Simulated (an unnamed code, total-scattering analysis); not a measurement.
# PbSiO3: neutron weights and totals by hand

A simulated model of PbSiO3 at 1300 K, fixed volume (mean pressure 2.0 GPa), from ab initio molecular dynamics with the unnamed code (PBE, plane waves, PAW set soft_1, Langevin thermostat, no spin, fixed volume). The average runs over 2.72 ps of 120 atoms, so shells between rare elements are rough. Mean temperature 1290 K, largest m.s.d. 1.48 Å², energy drift -17 meV an atom (last third less first, no steady trend), Langevin friction 2 ps⁻¹; the first quarter of the run is discarded. Preparation: a classical melt of BaSiO3 with the elements renamed and the cell rescaled, then 1.4 ps at 1890 K with a cheaper basis and a friction of 10 ps⁻¹ (mean temperature of the first stage 1953 K), too short to forget the start in full. So short a stretch relaxes bonds and nearest shells but still remembers its start. It is a slowly flowing liquid in this small cell, which says little of the real melt's fluidity. Spin–orbit coupling is left out. Atom fractions Pb 0.2000, Si 0.2000, O 0.6000; masses Pb 207.200, Si 28.085, O 15.999 u; density 5.6000 g/cm³; coherent lengths Pb 9.4024, Si 4.15071, O 5.8037 fm. Faber–Ziman partials at a few Q:

| Q (Å⁻¹) | S Pb–Pb | S Pb–O | S O–O | S Pb–Si | S Si–O | S Si–Si |
| --- | --- | --- | --- | --- | --- | --- |
| 2.00 | 3.101 | 0.459 | 0.136 | 3.207 | 1.409 | 0.303 |
| 2.90 | 0.576 | 1.816 | 1.826 | -0.169 | -0.732 | 1.667 |
| 3.70 | 1.143 | 0.960 | 0.673 | 1.426 | 0.920 | 0.497 |

The pair function g(SiO), r in Å, every 0.06 Å up to its first minimum: 1.47 0.31, 1.53 3.95, 1.59 13.27, 1.65 17.53, 1.71 11.56, 1.77 4.96, 1.83 1.50, 1.89 0.48, 1.95 0.16, 2.01 0.04, 2.07 0.01.

**Tasks.** (a) The number density. (b) The neutron weights. (c) The neutron S(Q) at the listed Q. (d) The number of O around Si.

(a) The mean mass is 0.2000×207.200 + 0.2000×28.085 + 0.6000×15.999 = 56.656 u, so ρ₀ = 5.6000/(56.656 × 1.66054) = 0.05952 Å⁻³.

(b) ⟨b⟩ = 0.2000×9.4024 + 0.2000×4.15071 + 0.6000×5.8037 = 6.193 fm. The weight of a pair is ci cj bi bj (2 − δij)/⟨b⟩²: Pb–Pb 0.092, Pb–O 0.341, O–O 0.316, Pb–Si 0.081, Si–O 0.151, Si–Si 0.018; they sum to 1.000.

(c) S = 1 + Σ w (Sij − 1). At 2.00 Å⁻¹: 1 + 0.194 − 0.185 − 0.273 + 0.180 + 0.062 − 0.013 = 0.965; Pb–Pb pushes up most; O–O pulls down most. At 2.90 Å⁻¹: 1 − 0.039 + 0.279 + 0.261 − 0.095 − 0.261 + 0.012 = 1.157; Pb–O pushes up most; Si–O pulls down most. At 3.70 Å⁻¹: 1 + 0.013 − 0.014 − 0.103 + 0.035 − 0.012 − 0.009 = 0.910; Pb–Si pushes up most; O–O pulls down most.

(d) n = 4πρ₀ c(O) Σ r² g Δr. The sum Σ r² g over the listed points is 148.1 Å², so n = 4π × 0.05952 × 0.6000 × 148.1 × 0.06 = 3.99; counting pairs in the frames up to 2.10 Å gives 4.00. By balance, each O has n c(Si)/c(O) = 1.33 Si.

Wall times in the study that this comes from, which may hold more runs than are used here (unnamed code, PBE, SiPbO3, 120 atoms, k-mesh 1×1×1), all on 1 × NVIDIA GB200 (shared by up to 3 runs) with 16 threads of Arm Neoverse V2, shared host:

| run | cutoff | wall time |
| --- | --- | --- |
| dynamics of 944 steps | 320 eV | 7.1 min |
| dynamics of 2419 steps | 420 eV | 18 min |
